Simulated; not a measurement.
# Photoemission of C(111) with Li, part 4 of 4

Aim: core-level components, unfolded bands and work function of C(111) with Li.

DFT, PBE, plane-wave PAW, default files, scalar-relativistic.

So far, gap on the k-mesh (eV): step 2 (relaxing the atoms) 0.403.

### Step 3. Layer-resolved bands, DOS and potential (continued)

Shapes are the site's partial DOS without matrix elements, which overweights lines from ligand s bands. Emission peaks, by row:

```
          line  energy (eV)  height (%)
           C K       -10.27       39.88
           C K       -7.666       60.32
           C K       -6.516       67.41
           C K       -6.116       67.64
           C K       -5.266       78.44
           C K       -4.016         100
           C K       -3.066       45.64
           C K     -0.06626       68.22
C K, E along x       -8.666       38.72
C K, E along x       -7.666       55.25
C K, E along x       -6.566       74.32
C K, E along x       -6.166       61.51
C K, E along x       -5.266       87.88
C K, E along x       -4.016       77.63
C K, E along x       -3.066       61.45
C K, E along x       -2.416       38.94
C K, E along y       -8.666       38.72
C K, E along y       -7.666       55.25
C K, E along y       -6.566       74.32
C K, E along y       -6.166       61.51
C K, E along y       -5.266       87.88
C K, E along y       -4.016       77.63
C K, E along y       -3.066       61.45
C K, E along y       -2.416       38.94
C K, E along z       -10.77       36.76
C K, E along z       -10.27       44.66
C K, E along z       -7.666       70.47
C K, E along z       -7.366       77.28
C K, E along z       -5.966        91.2
C K, E along z       -5.266       59.56
C K, E along z       -3.966       145.2
C K, E along z     -0.06626       190.1
```

The spectra weight each projected shell by its atomic cross section (Dirac–Hartree–Slater) and angular factor, for linear light with the analyser at 0° from the polarisation. Broadening, on top of any smearing of the DOS itself: a Gaussian of 0.1 eV and a Lorentzian of 0.2 eV plus 0 times the binding energy (full widths), Fermi edge at 300 K. Each atom is damped by exp[−depth/(λ cos θ)], θ = 45° from the normal, λ from the universal curve. Curves are cut 10 eV under the photon energy, above any shell that the free atom's threshold puts out of reach, or at the lower edge of the window: 11.2 eV at 21.2 eV, 22.7 eV at 60 eV, 22.7 eV at 600 eV, 22.7 eV at 1486.7 eV and 22.7 eV at 5950 eV. A star in tables and legends marks shells that hold the states left over by the projection (0.6 % of the filled ones), a stand-in for orbitals that the files don't project on. Dipole terms alone, which is rough above 3 keV; no background, satellites or final-state effects.

Share of each shell in the spectrum's area (%), by photon energy:

```
shell  21.2 eV  60 eV  600 eV  1486.7 eV  5950 eV
Li 2s      1.7    2.1     0.8        0.6      0.4
 C 2s      3.1   29.7    87.6       95.2     98.7
 C 2p     92.6   67.8    11.4        4.2      0.9
 H 1s      2.6    0.4     0.2        0.1      0.1
```

Regions along c: top from 12.5 to 18.8 Å, middle from 9.2 to 12.5 Å, bottom from 3.0 to 9.2 Å. The top region's edge passes close to a layer, so the weights are only a guide.

States with weight above 0.08 nearest the zero at K of the zone, within the window kept, -7.8 to 2.8 eV (levels that the program groups as degenerate share a row):

```
E (eV)  weight, total  weight, top  weight, middle  weight, bottom
 -5.77           1.00         0.01            0.13            0.86
 -5.47           1.00         0.06            0.56            0.39
 -4.61           1.00         0.27            0.68            0.05
 -0.05           1.00         0.69            0.30            0.01
```

States with weight above 0.08 nearest the zero at Γ of the zone, within the window kept, -7.8 to 2.8 eV (levels that the program groups as degenerate share a row):

```
E (eV)  weight, total  weight, top  weight, middle  weight, bottom
 -4.24           1.00         0.21            0.38            0.41
 -2.52           2.00         0.07            1.29            0.64
 -1.48           2.00         0.42            0.69            0.89
 -1.47           1.00         0.91            0.06            0.04
 -0.61           2.00         0.43            1.13            0.44
  0.40           1.00         0.45            0.35            0.20
  2.13           1.00         0.05            0.06            0.78
```

States with weight above 0.08 nearest the zero at M of the zone, within the window kept, -7.8 to 2.8 eV (levels that the program groups as degenerate share a row):

```
E (eV)  weight, total  weight, top  weight, middle  weight, bottom
 -7.20           1.00         0.03            0.33            0.64
 -6.22           1.00         0.18            0.47            0.34
 -5.92           1.00         0.05            0.65            0.31
 -4.66           1.00         0.23            0.32            0.45
 -4.17           1.00         0.15            0.49            0.36
 -3.54           1.00         0.19            0.58            0.23
 -0.05           1.00         0.64            0.34            0.02
  1.85           1.00         0.95            0.05            0.00
```

The largest force component on a free atom is 0.012 eV/Å, so the atoms are at rest for these settings too.

### Step 4. Core holes

Core levels are what XPS measures. Each chosen atom gets a core hole in a self-consistent pass of its own.

input.yaml

```yaml
crystal:
  lattice:
    - [5.044499777, 0.0, 0.0]
    - [2.5222498885, 4.3686649563, 0.0]
    - [0.0, 0.0, 21.7336689229]
  atoms:
    - { symbol: Li, position: [0.0, 0.0, 0.6813014932] }
    - { symbol: Li, position: [0.5, 0.0, 0.6813014932] }
    - { symbol: Li, position: [0.0, 0.5, 0.6813014932] }
    - { symbol: Li_h, position: [0.5, 0.5, 0.6813014932] }
    - { symbol: C_h, position: [0.0, 0.0, 0.5838869669] }
    - { symbol: C, position: [0.5, 0.0, 0.5838869669] }
    - { symbol: C, position: [0.0, 0.5, 0.5838869669] }
    - { symbol: C_h, position: [0.5, 0.5, 0.5838869669] }
    - { symbol: C_h, position: [0.8333333333, 0.3333333333, 0.5661700541] }
    - { symbol: C, position: [0.3333333333, 0.3333333333, 0.5661700541] }
    - { symbol: C, position: [0.8333333333, 0.8333333333, 0.5661700541] }
    - { symbol: C, position: [0.3333333333, 0.8333333333, 0.5661700541] }
    - { symbol: C, position: [0.8333333333, 0.3333333333, 0.4909581224] }
    - { symbol: C, position: [0.3333333333, 0.3333333333, 0.4909581224] }
    - { symbol: C, position: [0.8333333333, 0.8333333333, 0.4909581224] }
    - { symbol: C, position: [0.3333333333, 0.8333333333, 0.4909581224] }
    - { symbol: C_h, position: [0.1666666667, 0.1666666667, 0.4684519476] }
    - { symbol: C, position: [0.6666666667, 0.1666666667, 0.4684519476] }
    - { symbol: C, position: [0.1666666667, 0.6666666667, 0.4684519476] }
    - { symbol: C, position: [0.6666666667, 0.6666666667, 0.4684519476] }
    - { symbol: C, position: [0.1666666667, 0.1666666667, 0.396842895] }
    - { symbol: C, position: [0.6666666667, 0.1666666667, 0.396842895] }
    - { symbol: C, position: [0.1666666667, 0.6666666667, 0.396842895] }
    - { symbol: C, position: [0.6666666667, 0.6666666667, 0.396842895] }
    - { symbol: C, position: [0.0, 0.0, 0.373153747] }
    - { symbol: C, position: [0.5, 0.0, 0.373153747] }
    - { symbol: C, position: [0.0, 0.5, 0.373153747] }
    - { symbol: C, position: [0.5, 0.5, 0.373153747] }
    - { symbol: H, position: [0.0, 0.0, 0.322080916] }
    - { symbol: H, position: [0.5, 0.0, 0.322080916] }
    - { symbol: H, position: [0.0, 0.5, 0.322080916] }
    - { symbol: H, position: [0.5, 0.5, 0.322080916] }
kpoints:
  mp_grid: { grid: [6, 6, 1] }
scf:
  occupations: { method: fermi_dirac, width: 0.02 }
  n_extra_bands: 23
hamiltonian:
  xc: pbe
  pseudopotentials: { kind: paw }
output:
  forces: true
  write_potential: true
  volumetric_format: []
  core_levels:
    shells: { Li_h: "1s", C_h: "1s" }
    counted_from: conduction_bottom
    add_spin: always
efield:
  axis: 3
  dipole_correction: true
```

The run is started by

```sh
$ dft run input.yaml --threads 4 --pin off --max-ram 11264MiB --backend cpu --events-out ev --progress --plain --runs-dir out
```

Numbers of over 12 decimals in the logs are rounded to 6 here.

Log:

```text
Error: pseudopotential record <dir> output.core_levels.shells: no 1s core hole can be made of this Li record: its frozen core holds no 1s shell, nor is that a full one between the 1s and the outermost: it holds none.
Fix: name a PAW record that freezes 1s for Li under hamiltonian.pseudopotentials.paw (`Li: <path>`).
```

The job ended after 0.07 s (4 threads of Arm Neoverse V1, shared host; peak memory 0.095 GiB).

The program refused the input before any cycle.

The program's message: “Error: pseudopotential record <dir> output.core_levels.shells: no 1s core hole can be made of this Li record: its frozen core holds no 1s shell, nor is that a full one between the 1s and the outermost …”

### Step 5. Summary of results

| Quantity | Value |
| --- | --- |
| ionisation potential | 4.14 eV (upper face; lower face 2.79 eV) |
| electron affinity (Kohn–Sham) | 3.74 eV (slab's lowest empty level against the upper vacuum) |

**Reading.** The valence top of C(111) with Li lies 4.14 eV (upper face; lower face 2.79 eV) below the vacuum and the lowest empty level 3.74 eV below the vacuum of the upper face. These regions are too coarse for a count of the upper face's surface states. The upper face's value lies 1.35 eV above that of the hydrogen-covered lower face; the difference is the dipole step of the groups. A full set of core levels wasn't obtained: the run with holes failed. At 21.2 eV the valence spectrum has its highest listed peaks within 10.8 eV at 0.1 eV (C 2p), 4.0 eV (C 2p), 5.3 eV (C 2p), 6.1 eV (C 2p) and 6.5 eV (C 2p). At 1486.7 eV the valence spectrum has its highest listed peaks within 22.2 eV at 10.3 eV (C 2s), 11.3 eV (C 2s), 15.0 eV (C 2s), 15.9 eV (C 2s) and 16.4 eV (C 2s). The shell named is the one with most of the intensity, cross sections included, not always the one with most states there. The slab's own atoms span 4.6 Å, so bulk bands appear as a few quantum-well levels, and states of the two faces can mix. The program warns of density or levels in the vacuum in some of these runs, so vacuum levels and energy differences can be a little off. The affinity uses the Kohn–Sham gap, which is too small, so the true affinity is lower and the true ionisation potential usually higher.

[Logs are printed without paths, hosts, clocks, repeated set-up lines and the standing remarks that a program may print on its own settings, such as how far it seeks lower states.]

[Hosts, paths, dates, database ids (printed as entryN), source tags and the programs' standing remarks are cut or masked in the printed files.]

[Maps of the electrostatic potential energy from the program leave out the sawtooth potential of an applied field or a dipole correction, so their vacuum need not be flat; work functions include it.]
